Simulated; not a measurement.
# SrB4 (built on the sites of a database entry of SrIn4), mode at q = (-0.5, -0.5, -0.5) of 459.5i cm⁻¹, pattern of space group no. 11: energy from the parent against largest atomic shift, fitted and tested on a withheld row

System: SrB4 (built on the sites of a database entry of SrIn4), mode at q = (-0.5, -0.5, -0.5) of 459.5i cm⁻¹, pattern of space group no. 11, 2 Sr and 8 B in the cell. Cell as run: a = 3.146, b = 3.146, c = 10.522 Å, angles 90.0, 90.0, 90.0°, 10 atoms. From the study “SrB4 (built on the sites of a database entry of SrIn4): a soft mode frozen in”.

Method: DFT PBEsol, scalar-relativistic, plane waves, PAW. Settings shared by all rows: cutoff 420 eV, Methfessel-Paxton occupations, smearing width 0.2 eV. Each path keeps the symmetry of its pattern, so a lower phase may lie along a pattern not tried. The q mesh stands for a supercell only 6.3 Å across, so branches between the solved wavevectors are rough. A phonon run warned that its eigensolver left some bands unconverged in a pass. The starting cell was built on a prototype and not taken from a measurement, so the phase need not exist.

Computed values, one withheld:

| largest atomic shift (Å) | energy from the parent (meV/atom) |
| --- | --- |
| 0 | 0.0 |
| 0.04 | -4.5 |
| 0.08 | -17.6 |
| 0.14 | -50.3 |
| 0.22 | -87.4 |
| 0.32 | -71.8 |
| 0.45 | ? |

What energy from the parent should the row at largest atomic shift = 0.45 Å hold? Fit a suitable law to the other rows.

**Law.** Measured from the parent, where it is zero, the energy is expanded in even powers of the amplitude, as for a mode whose two signs are alike. In symbols, E = c2 u² + c4 u⁴ + c6 u⁶, with energy from the parent in meV/atom.

**Fit.** Least squares on 5 rows gives c2 = -3085.94, c4 = 29185.9 and c6 = -57581.2.

| largest atomic shift (Å) | computed | fit | computed − fit |
| --- | --- | --- | --- |
| 0.04 | -4.5 | -4.86 | 0.36 |
| 0.08 | -17.6 | -18.57 | 0.97 |
| 0.14 | -50.3 | -49.71 | -0.59 |
| 0.22 | -87.4 | -87.52 | 0.12 |
| 0.32 | -71.8 | -71.79 | -0.01 |

The quadratic term is negative, so the parent is unstable along this mode; the fit's minimum lies at u = 0.256 Å, 93.1 meV/atom down.

**Prediction.** At largest atomic shift = 0.45 Å the law predicts 93.76 meV/atom. The computed value is 162.9 meV/atom, 69.14 above the prediction (73.7 % of it). The row lies beyond the fitted rows, so this is an extrapolation. The miss is 130 times the rms residual of the fit, 0.54.

So the prediction fails: the law follows the fitted rows but not this one.

Measured cost of this study's runs, whether or not they are used above (PBEsol, SrB4, cutoff 420 eV), all on 8 threads of Arm Neoverse V1, shared host:

| run | atoms | k-mesh | q-mesh | runs | wall time |
| --- | --- | --- | --- | --- | --- |
| SCF | 5 | 6×6×6 | – | 1 | 0.64 s |
| cell relaxation | 5 | 6×6×6 | – | 1 | 6.1 s |
| cell relaxation | 5 | 16×16×16 | – | 2 | 15 to 26 s each |
| SCF | 5 | 16×16×16 | – | 1 | 2.5 s |
| DFPT phonons | 5 | 16×16×16 | – | 1 | 72 s |
| DFPT phonons | 5 | 16×16×16 | 2×2×2 | 1 | 6.2 min |
| SCF | 10 | 12×12×4 | – | 23 | 2.4 to 12 s each |
| cell relaxation | 10 | 12×12×4 | – | 2 | 53 to 58 s each |

[Hosts, paths, dates, database ids (printed as entryN), source tags and the programs' standing remarks are cut or masked in the printed files.]
